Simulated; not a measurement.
# ZrO2 (111) on Pb(111): work function and capacitance, part 5 of 6

How does ZrO2 (111) on Pb(111) act as a gate dielectric or work-function layer?

Plane-wave DFT, PBE-D3(BJ), built-in PAW (the session's first sound run).

So far, work function, upper face (eV): step 2 (the bare metal) 3.88; step 3 (7 atoms, units 1) 4.47; step 10 (10 atoms, units 2) 4.13.

## Step 14: Relaxing in the field, 10 atoms, units 2, field 0.1 V/Å

This step: plane-wave DFT, PBE-D3(BJ), built-in PAW.

The same pair of relaxations in the field for this thickness.

The input, input.yaml:

```yaml
crystal:
  lattice:
    - [3.5850313809, 0.0, 0.0]
    - [-1.7925156904, 3.1047282492, 0.0]
    - [0.0, 0.0, 32.58247104]
  atoms:
    - { symbol: Pb, position: [0.0, 0.0, 0.2762221438] }
    - { symbol: Pb, position: [0.6666666667, 0.3333333333, 0.3622696613] }
    - { symbol: Pb, position: [0.3333333333, 0.6666666667, 0.4506329348] }
    - { symbol: Pb, position: [0.0, 0.0, 0.5332783781] }
    - { symbol: O, position: [0.3333333333, 0.6666666667, 0.625524405] }
    - { symbol: Zr, position: [1.0, 0.0, 0.6498488522] }
    - { symbol: O, position: [0.6666666667, 0.3333333333, 0.6729771512] }
    - { symbol: O, position: [1.0, 0.0, 0.714888064] }
    - { symbol: Zr, position: [0.6666666667, 0.3333333333, 0.7380129089] }
    - { symbol: O, position: [0.3333333333, 0.6666666667, 0.7625694791] }
kpoints:
  mp_grid: { grid: [12, 12, 1] }
hamiltonian:
  xc: pbe
  dispersion: d3bj
scf:
  occupations: { method: fermi_dirac, width: 0.1 }
  convergence: { dr2_threshold: 1.0e-10 }
efield:
  axis: 3
  dipole_correction: true
  ramp_position: 0.97
  ramp_width: 0.06
  amplitude: 0.1
relax:
  f_tol: 0.001
  max_steps: 60
  constraints: [{ sites: [0, 1] }]
output:
  write_potential: true
  write_density: true
  volumetric_format: npy
```

Run with:

```bash
dft run input.yaml --threads 4 --pin off --max-ram 8192MiB --backend cpu --events-out ev --progress --plain --runs-dir out
```

Numbers of over 12 decimals in the logs are rounded to 6 here.

The program printed:

```text
[...]
Crystal: 10 atoms, lattice volume = 362.661 Å³
Basis set: ecut = 420 eV, 6967 PW (Γ), exchange–correlation on 48×48×450 points (8 copies of the dense FFT grid, shifted against one another)
Bands: 63, of which v1, the nominal top of the filled ones, is band 52 counted from 1 (51 counted from 0)
Symmetry: 6 space group operations
[...]
- { symbol: Pb, position: [0.333333, 0.666667, 0.450613] }
    - { symbol: Pb, position: [0, 0, 0.533296] }
    - { symbol: O, position: [0.333333, 0.666667, 0.625494] }
    - { symbol: Zr, position: [1.0, 0, 0.649950] }
    - { symbol: O, position: [0.666667, 0.333333, 0.673007] }
    - { symbol: O, position: [1.0, 0, 0.714908] }
    - { symbol: Zr, position: [0.666667, 0.333333, 0.738105] }
    - { symbol: O, position: [0.333333, 0.666667, 0.762521] }
[key lines of the parts left out:]
SCF converged after 8 iterations
Free energy (F): -58274.475701 eV
Fermi energy:    4.372601 eV
Dipole field:    D = 0.048328 V/Å  (p = 0.096858 e·Å, saw-weighted, corrected)
```

Run time: 1.9 min. Hardware: 4 threads of Intel Xeon at 2.50GHz (Skylake/Cascade Lake), shared host; peak memory 1 GiB.

No atom moved by 0.005 Å in the relaxation.

The relaxation took 4 steps and lowered the energy by 2.9e-4 eV; the largest force on the free atoms ends at 9.3e-4 eV/Å.

The dipole is 0.0969 e·Å.

## Step 15: Field on, atoms free, 10 atoms, units 2, field -0.1 V/Å

The opposite sign, again from the field-free geometry; the difference of the two cancels what relaxes without a field.

Changes to input.yaml since step 14:

```diff
@@ -29,3 +29,3 @@
   ramp_width: 0.06
-  amplitude: 0.1
+  amplitude: -0.1
 relax:
```

The program printed:

```text
[...]
Crystal: 10 atoms, lattice volume = 362.661 Å³
Basis set: ecut = 420 eV, 6967 PW (Γ), exchange–correlation on 48×48×450 points (8 copies of the dense FFT grid, shifted against one another)
Bands: 63, of which v1, the nominal top of the filled ones, is band 52 counted from 1 (51 counted from 0)
Symmetry: 6 space group operations
[...]
- { symbol: Pb, position: [0.333333, 0.666667, 0.450677] }
    - { symbol: Pb, position: [0, 0, 0.533292] }
    - { symbol: O, position: [0.333333, 0.666667, 0.625545] }
    - { symbol: Zr, position: [1.0, 0, 0.649744] }
    - { symbol: O, position: [0.666667, 0.333333, 0.672940] }
    - { symbol: O, position: [1.0, 0, 0.714856] }
    - { symbol: Zr, position: [0.666667, 0.333333, 0.737907] }
    - { symbol: O, position: [0.333333, 0.666667, 0.762610] }
[key lines of the parts left out:]
SCF converged after 8 iterations
Free energy (F): -58274.478628 eV
Fermi energy:    4.388263 eV
Dipole field:    D = -0.062894 V/Å  (p = -0.126051 e·Å, saw-weighted, corrected)
```

It took 2.3 min on 4 threads; peak memory 1 GiB.

Hardly anything moved in the relaxation; the energy changed by under 0.2 meV an atom.

The relaxation took 5 steps and lowered the energy by 2.9e-4 eV; the largest force on the free atoms ends at 3.0e-4 eV/Å.

The dipole is -0.126 e·Å.

## Step 16: Response with the atoms relaxed, 10 atoms, units 2

This step: plane-wave DFT, PBE-D3(BJ), built-in PAW; a film on a metal in a field, atoms relaxed.

Numbers from this step:

```yaml
equivalent_conductor_thickness_p_eps_0ae: 18.12 Å
vacuum_equivalent_thickness: -0.4781 Å
film_thickness: 7.472 Å
```

Local field over the applied field, running mean. From the potentials at -0.1 and 0.1 V/Å; running mean over 2.804 and then 2.927 Å. The local field over applied field by z:

| z (Å) | local field over applied field |
| --- | --- |
| 5 | 0.942 |
| 6 | 0.808 |
| 7 | 0.574 |
| 8 | 0.303 |
| 9 | 0.104 |
| 10 | 0.0103 |
| 11 | -0.0145 |
| 12 | -0.0177 |
| 13 | 0.00456 |
| 14 | 0.0273 |
| 15 | 0.0323 |
| 16 | 0.00127 |
| 17 | 0.0214 |
| 18 | 0.124 |
| 19 | 0.156 |
| 20 | 0.0971 |
| 21 | -0.0103 |
| 22 | -0.0234 |
| 23 | 6.8e-4 |
| 24 | 0.0334 |
| 25 | 0.291 |
| 26 | 0.591 |
| 27 | 0.883 |
| 28 | 0.961 |

From the metal's top layer to the film's top atom it is 7.5 Å, gap included. Seen from far outside, the potential is that of a bare conductor whose surface lies 0.48 Å over the top atom: the vacuum-equivalent thickness, -0.48 Å.

## Step 17: Film on the metal, relaxed, 13 atoms, units 3

This step: plane-wave DFT, PBE-D3(BJ), built-in PAW.

System of this step: 3 units of ZrO2 (111) on Pb(111). The cell holds 13 atoms: 4 Pb, 6 O and 3 Zr. Cell: a = 3.585 Å, b = 3.585 Å, c = 35.510 Å, α = 90.0°, β = 90.0°, γ = 120.0°. Regions: metal, 4 atoms (4 Pb); film, 9 atoms (6 O and 3 Zr). Vacuum lies along c.

The next thickness, treated alike, to see whether the work function has settled and what the added layers screen.

The input, input.yaml:

```yaml
crystal:
  lattice:
    - [3.58503138, 0.0, 0.0]
    - [-1.79251569, 3.10472825, 0.0]
    - [0.0, 0.0, 35.5096369048]
  atoms:
    - { symbol: Pb, position: [0.0, 0.0, 0.2534523241] }
    - { symbol: Pb, position: [0.66666667, 0.33333333, 0.3324066866] }
    - { symbol: Pb, position: [0.33333333, 0.66666667, 0.4113610492] }
    - { symbol: Pb, position: [0.0, 0.0, 0.4903154118] }
    - { symbol: O, position: [0.3333333333, 0.6666666667, 0.5404651783] }
    - { symbol: Zr, position: [0.9999999933, 6.7e-09, 0.5610734281] }
    - { symbol: O, position: [0.6666666633, 0.3333333367, 0.5816816779] }
    - { symbol: O, position: [0.9999999933, 6.7e-09, 0.6228981774] }
    - { symbol: Zr, position: [0.6666666633, 0.3333333367, 0.6435064271] }
    - { symbol: O, position: [0.3333333333, 0.6666666667, 0.6641146769] }
    - { symbol: O, position: [0.6666666633, 0.3333333367, 0.7053311764] }
    - { symbol: Zr, position: [0.3333333333, 0.6666666667, 0.7259394262] }
    - { symbol: O, position: [0.9999999933, 6.7e-09, 0.7465476759] }
kpoints:
  mp_grid: { grid: [12, 12, 1] }
hamiltonian:
  xc: pbe
  dispersion: d3bj
scf:
  occupations: { method: fermi_dirac, width: 0.1 }
  convergence: { dr2_threshold: 1.0e-09 }
efield:
  axis: 3
  dipole_correction: true
  ramp_position: 0.97
  ramp_width: 0.06
relax:
  f_tol: 0.005
  max_steps: 90
  constraints: [{ sites: [0, 1] }]
output:
  write_potential: true
  write_density: true
  volumetric_format: npy
```

The program printed:

```text
[...]
Crystal: 13 atoms, lattice volume = 395.242 Å³
Basis set: ecut = 420 eV, 7589 PW (Γ), exchange–correlation on 48×48×480 points (8 copies of the dense FFT grid, shifted against one another)
Bands: 77, of which v1, the nominal top of the filled ones, is band 64 counted from 1 (63 counted from 0)
Symmetry: 6 space group operations
[...]
- { symbol: O, position: [0.666667, 0.333333, 0.616464] }
    - { symbol: O, position: [1.0, 1.7708806880630154e-17, 0.656692] }
    - { symbol: Zr, position: [0.666667, 0.333333, 0.677761] }
    - { symbol: O, position: [0.333333, 0.666667, 0.698884] }
    - { symbol: O, position: [0.666667, 0.333333, 0.738969] }
    - { symbol: Zr, position: [0.333333, 0.666667, 0.759907] }
    - { symbol: O, position: [1.0, 1.8673012858781378e-17, 0.782619] }
[key lines of the parts left out:]
SCF converged after 15 iterations
Free energy (F): -63599.037128 eV
Fermi energy:    5.264581 eV
Dipole field:    D = -0.007789 V/Å  (p = -0.017013 e·Å, saw-weighted, corrected)
Work function:   Φ+ = 4.1690 eV   Φ− = 3.8923 eV
```

Wall time 9.6 min (4 threads); peak memory 1.3 GiB; 35 min of CPU time.

Relaxation path:

| step | energy less that of the first step (eV) | largest force component (eV/Å) |
| --- | --- | --- |
| 1 | 0.0000 | 6.9802 |
| 2 | -1.2400 | 2.5380 |
| 3 | -1.6420 | 0.7358 |
| 4 | -1.8312 | 0.3295 |
| 5 | -1.9239 | 0.1194 |
| 6 | -1.9803 | 0.1187 |
| 7 | -2.0179 | 0.1441 |
| 8 | -2.0411 | 0.0562 |
| 9 | -2.0507 | 0.0200 |
| 10 | -2.0513 | 0.0268 |
| 11 | -2.0492 | 0.0884 |
| 12 | -2.0514 | 0.0035 |

Relaxation step 11 was tried and not accepted.

Forces are held to the 6 operations that the run works with; a distortion that breaks them can't arise in this run.

The atoms that moved most (Å):

| atom | dx | dy | dz | length |
| --- | --- | --- | --- | --- |
| O13 | 0.000 | 0.000 | 1.281 | 1.281 |
| O7 | 0.000 | 0.000 | 1.235 | 1.235 |
| O10 | 0.000 | 0.000 | 1.235 | 1.235 |
| Zr6 | 0.000 | 0.000 | 1.226 | 1.226 |
| Zr9 | 0.000 | 0.000 | 1.216 | 1.216 |
| Zr12 | 0.000 | 0.000 | 1.206 | 1.206 |
| O8 | 0.000 | 0.000 | 1.200 | 1.200 |
| O11 | 0.000 | 0.000 | 1.194 | 1.194 |

Running mean over 2.804 and then 2.927 Å of the planar mean; the ramp of the sawtooth is left out. The electron's electrostatic potential energy less the Fermi level by z:

| z (Å) | electron's electrostatic potential energy less the Fermi level (eV) |
| --- | --- |
| 4 | 3.89 |
| 5 | 3.83 |
| 6 | 3.22 |
| 7 | 1.04 |
| 8 | -1.92 |
| 9 | -4.32 |
| 10 | -5.14 |
| 11 | -5.19 |
| 12 | -5.08 |
| 13 | -5.01 |
| 14 | -5.08 |
| 15 | -5.38 |
| 16 | -5.50 |
| 17 | -5.09 |
| 18 | -3.83 |
| 19 | -3.73 |
| 20 | -5.52 |
| 21 | -8.07 |
| 22 | -9.50 |
| 23 | -9.74 |
| 24 | -9.82 |
| 25 | -9.75 |
| 26 | -9.54 |
| 27 | -8.23 |
| 28 | -4.79 |
| 29 | -0.239 |
| 30 | 3.02 |
| 31 | 4.08 |
| 32 | 4.17 |

The relaxation took 12 steps and lowered the energy by 2.1 eV; the largest force on the free atoms ends at 0.0035 eV/Å.

By hand: a sheet of dipoles makes a step −p/(ε₀A) in the electron's potential. With e/ε₀ = 180.95 V·Å, p = -0.01701 e·Å and A = 11.13 Å², that is −180.95 × (-0.01701) / 11.13 = +0.277 eV, and the two vacuum levels of the run differ by +0.277 eV.

The work function is now 4.17 eV, +0.29 eV from the bare metal.

## Step 18: Single point, 13 atoms, units 3, field 0.1 V/Å

The input, input.yaml:

```yaml
crystal:
  lattice:
    - [3.5850313809, 0.0, 0.0]
    - [-1.7925156904, 3.1047282492, 0.0]
    - [0.0, 0.0, 35.5096369048]
  atoms:
    - { symbol: Pb, position: [0.0, 0.0, 0.2534523241] }
    - { symbol: Pb, position: [0.6666666667, 0.3333333333, 0.3324066866] }
    - { symbol: Pb, position: [0.3333333333, 0.6666666667, 0.4135446549] }
    - { symbol: Pb, position: [0.0, 0.0, 0.489365909] }
    - { symbol: O, position: [0.3333333333, 0.6666666667, 0.573075562] }
    - { symbol: Zr, position: [1.0, 0.0, 0.5955981234] }
    - { symbol: O, position: [0.6666666667, 0.3333333333, 0.6164641844] }
    - { symbol: O, position: [1.0, 0.0, 0.6566917823] }
    - { symbol: Zr, position: [0.6666666667, 0.3333333333, 0.6777611821] }
    - { symbol: O, position: [0.3333333333, 0.6666666667, 0.6988841997] }
    - { symbol: O, position: [0.6666666667, 0.3333333333, 0.7389694306] }
    - { symbol: Zr, position: [0.3333333333, 0.6666666667, 0.7599070393] }
    - { symbol: O, position: [1.0, 0.0, 0.7826193043] }
kpoints:
  mp_grid: { grid: [12, 12, 1] }
hamiltonian:
  xc: pbe
  dispersion: d3bj
scf:
  occupations: { method: fermi_dirac, width: 0.1 }
  convergence: { dr2_threshold: 1.0e-10 }
efield:
  axis: 3
  dipole_correction: true
  ramp_position: 0.97
  ramp_width: 0.06
  amplitude: 0.1
output:
  write_potential: true
  write_density: true
  volumetric_format: npy
```

The program printed:

```text
[...]
Crystal: 13 atoms, lattice volume = 395.242 Å³
Basis set: ecut = 420 eV, 7589 PW (Γ)
Bands: 77, of which v1, the nominal top of the filled ones, is band 64 counted from 1 (63 counted from 0)
Symmetry: 6 space group operations
[...]
k-points: 19 of 144 (time reversal used)
[...]
k-point 0: bands = [... 60 lower, 2.2901, 4.1844, 6.1786, 6.1786, 6.5901, 6.5901, 6.6449, 6.7181, ... 9 higher]
  k-point 1: bands = [... 60 lower, 2.4066, 4.2709, 6.2383, 6.2391, 6.5751, 6.6170, 6.6889, 6.8048, ... 9 higher]
  k-point 2: bands = [... 60 lower, 2.7167, 4.4912, 6.3446, 6.4035, 6.5261, 6.6725, 6.7878, 6.8807, ... 9 higher]
  k-point 18: bands = [... 60 lower, 2.9245, 2.9864, 3.1285, 3.8792, 3.9382, 4.3212, 5.1389, 5.1487, ... 9 higher]
[key lines of the parts left out:]
SCF converged after 21 iterations
Free energy (F): -63599.041727 eV
Fermi energy:    5.210214 eV
Dipole field:    D = 0.047621 V/Å  (p = 0.104015 e·Å, saw-weighted, corrected)
```

Run time: 75 s. Hardware: 4 threads; peak memory 1.3 GiB; 4.6 min of CPU time.

The dipole is 0.104 e·Å.

## Step 19: Single point, 13 atoms, units 3, field -0.1 V/Å

Changes to input.yaml since step 18:

```diff
@@ -32,3 +32,3 @@
   ramp_width: 0.06
-  amplitude: 0.1
+  amplitude: -0.1
 output:
```

The program printed:

```text
[...]
Crystal: 13 atoms, lattice volume = 395.242 Å³
Basis set: ecut = 420 eV, 7589 PW (Γ)
Bands: 77, of which v1, the nominal top of the filled ones, is band 64 counted from 1 (63 counted from 0)
Symmetry: 6 space group operations
[...]
k-points: 19 of 144 (time reversal used)
[...]
k-point 0: bands = [... 60 lower, 2.3855, 4.2966, 6.0821, 6.0821, 6.4940, 6.4940, 6.6079, 6.6079, ... 9 higher]
  k-point 1: bands = [... 60 lower, 2.5005, 4.3827, 6.1425, 6.1450, 6.4775, 6.5177, 6.6792, 6.7536, ... 9 higher]
  k-point 2: bands = [... 60 lower, 2.8163, 4.6023, 6.2642, 6.3064, 6.5469, 6.6408, 6.6886, 6.7871, ... 9 higher]
  k-point 18: bands = [... 60 lower, 3.0308, 3.0938, 3.2345, 3.9883, 4.0441, 4.4270, 5.2484, 5.2543, ... 9 higher]
[key lines of the parts left out:]
SCF converged after 21 iterations
Free energy (F): -63599.045121 eV
Fermi energy:    5.317291 eV
Dipole field:    D = -0.063168 V/Å  (p = -0.137975 e·Å, saw-weighted, corrected)
```

Wall time 74 s (4 threads); peak memory 1.3 GiB.

The dipole is -0.138 e·Å.

## Step 20: Response with the atoms held, 13 atoms, units 3

This step: plane-wave DFT, PBE-D3(BJ), built-in PAW; a film on a metal in a field, atoms held.

Local field over the applied field, running mean. From the potentials at -0.1 and 0.1 V/Å; running mean over 2.804 and then 2.927 Å. Local field over applied field against z:

| z (Å) | local field over applied field |
| --- | --- |
| 5 | 0.942 |
| 6 | 0.807 |
| 7 | 0.574 |
| 8 | 0.302 |
| 9 | 0.103 |
| 10 | 0.0105 |
| 11 | -0.00571 |
| 12 | 7.0e-4 |
| 13 | 0.00672 |
| 14 | 0.00357 |
| 15 | -0.00273 |
| 16 | -0.00166 |
| 17 | 0.0321 |
| 18 | 0.0936 |
| 19 | 0.156 |
| 20 | 0.180 |
| 21 | 0.170 |
| 22 | 0.156 |
| 23 | 0.155 |
| 24 | 0.160 |
| 25 | 0.163 |
| 26 | 0.175 |
| 27 | 0.251 |
| 28 | 0.426 |
| 29 | 0.663 |
| 30 | 0.862 |
| 31 | 0.966 |

From the metal's top layer to the film's top atom it is 10.4 Å, gap included. Seen from far outside, the potential is that of a bare conductor whose surface lies 0.90 Å under the top atom: the vacuum-equivalent thickness, 0.90 Å.

## Step 21: Relaxing in the field, 13 atoms, units 3, field 0.1 V/Å

This step: plane-wave DFT, PBE-D3(BJ), built-in PAW.

The same pair of relaxations in the field for this thickness.

Changes to input.yaml since step 19:

```diff
@@ -32,3 +32,7 @@
   ramp_width: 0.06
-  amplitude: -0.1
+  amplitude: 0.1
+relax:
+  f_tol: 0.001
+  max_steps: 60
+  constraints: [{ sites: [0, 1] }]
 output:
```

The program printed:

```text
[...]
Crystal: 13 atoms, lattice volume = 395.242 Å³
Basis set: ecut = 420 eV, 7589 PW (Γ), exchange–correlation on 48×48×480 points (8 copies of the dense FFT grid, shifted against one another)
Bands: 77, of which v1, the nominal top of the filled ones, is band 64 counted from 1 (63 counted from 0)
Symmetry: 6 space group operations
[...]
- { symbol: Zr, position: [1.0, 0, 0.595662] }
    - { symbol: O, position: [0.666667, 0.333333, 0.616457] }
    - { symbol: O, position: [1.0, 0, 0.656695] }
    - { symbol: Zr, position: [0.666667, 0.333333, 0.677835] }
    - { symbol: O, position: [0.333333, 0.666667, 0.698892] }
    - { symbol: O, position: [0.666667, 0.333333, 0.738953] }
    - { symbol: Zr, position: [0.333333, 0.666667, 0.759969] }
    - { symbol: O, position: [1.0, 0, 0.782550] }
[key lines of the parts left out:]
SCF converged after 8 iterations
Free energy (F): -63599.041886 eV
Fermi energy:    5.252387 eV
Dipole field:    D = 0.051425 V/Å  (p = 0.112326 e·Å, saw-weighted, corrected)
```

The job ended after 3 min (4 threads; peak memory 1.2 GiB).

The relaxation took 5 steps and lowered the energy by 4.1e-4 eV; the largest force on the free atoms ends at 3.2e-4 eV/Å.

The dipole is 0.112 e·Å.

## Step 22: Relaxing in the field, 13 atoms, units 3, field -0.1 V/Å

The opposite sign, again from the field-free geometry; the difference of the two cancels what relaxes without a field.

Changes to input.yaml since step 21:

```diff
@@ -32,3 +32,3 @@
   ramp_width: 0.06
-  amplitude: 0.1
+  amplitude: -0.1
 relax:
```

The program printed:

```text
[...]
Crystal: 13 atoms, lattice volume = 395.242 Å³
Basis set: ecut = 420 eV, 7589 PW (Γ), exchange–correlation on 48×48×480 points (8 copies of the dense FFT grid, shifted against one another)
Bands: 77, of which v1, the nominal top of the filled ones, is band 64 counted from 1 (63 counted from 0)
Symmetry: 6 space group operations
[...]
- { symbol: Zr, position: [1.0, 0, 0.595440] }
    - { symbol: O, position: [0.666667, 0.333333, 0.616382] }
    - { symbol: O, position: [1.0, 0, 0.656593] }
    - { symbol: Zr, position: [0.666667, 0.333333, 0.677594] }
    - { symbol: O, position: [0.333333, 0.666667, 0.698788] }
    - { symbol: O, position: [0.666667, 0.333333, 0.738893] }
    - { symbol: Zr, position: [0.333333, 0.666667, 0.759757] }
    - { symbol: O, position: [1.0, 0, 0.782604] }
[key lines of the parts left out:]
SCF converged after 10 iterations
Free energy (F): -63599.045320 eV
Fermi energy:    5.272850 eV
Dipole field:    D = -0.067112 V/Å  (p = -0.146589 e·Å, saw-weighted, corrected)
```

Wall time 2.9 min (4 threads); peak memory 1.2 GiB.

The relaxation took 5 steps and lowered the energy by 4.4e-4 eV; the largest force on the free atoms ends at 4.1e-4 eV/Å.

The dipole is -0.147 e·Å.

## Step 23: Response with the atoms relaxed, 13 atoms, units 3

This step: plane-wave DFT, PBE-D3(BJ), built-in PAW; a film on a metal in a field, atoms relaxed.

Local field over the applied field, running mean. From the potentials at -0.1 and 0.1 V/Å; running mean over 2.804 and then 2.927 Å. Local field over applied field against z:

z (Å), local field over applied field and a bar from the least value:
```
        5      0.942 #############################
        6      0.808 #########################
        7      0.574 ##################
        8      0.303 ##########
        9      0.104 ####
       10      0.010 #
       11     -0.015 
       12     -0.020 
       13      0.004 #
       14      0.029 ##
       15      0.035 ##
       16      0.002 #
       17      0.024 ##
       18      0.132 #####
       19      0.151 #####
       20      0.078 ###
       21     -0.027 
       22     -0.007 #
       23      0.002 #
       24      0.005 #
       25     -0.002 #
       26      0.014 #
       27      0.036 ##
       28      0.299 ##########
       29      0.616 ###################
       30      0.905 ############################
       31      0.969 ##############################
```

From the metal's top layer to the film's top atom it is 10.4 Å, gap included. Seen from far outside, the potential is that of a bare conductor whose surface lies 0.46 Å over the top atom: the vacuum-equivalent thickness, -0.46 Å.

## Step 24: Work function against thickness

This step: plane-wave DFT, PBE-D3(BJ), built-in PAW; work function against the film's thickness.

The runs are now put side by side.

Work function, upper face against units of the film:

| units of the film | work function, upper face (eV) |
| --- | --- |
| 0.00 | 3.88 |
| 1.00 | 4.47 |
| 2.00 | 4.13 |
| 3.00 | 4.17 |

The dipole along the normal by units of the film:

| units of the film | dipole along the normal (e·Å) |
| --- | --- |
| 0.00 | -8.3e-4 |
| 1.00 | -0.0350 |
| 2.00 | -0.0147 |
| 3.00 | -0.0170 |

[end of part 5 of 6]

[Logs are printed without paths, hosts, clocks, repeated set-up lines and the standing remarks that a program may print on its own settings, such as how far it seeks lower states.]

[Hosts, paths, dates, database ids (printed as entryN), source tags and the programs' standing remarks are cut or masked in the printed files.]

[Maps of the electrostatic potential energy from the program leave out the sawtooth potential of an applied field or a dipole correction, so their vacuum need not be flat; planar profiles and work functions include it.]
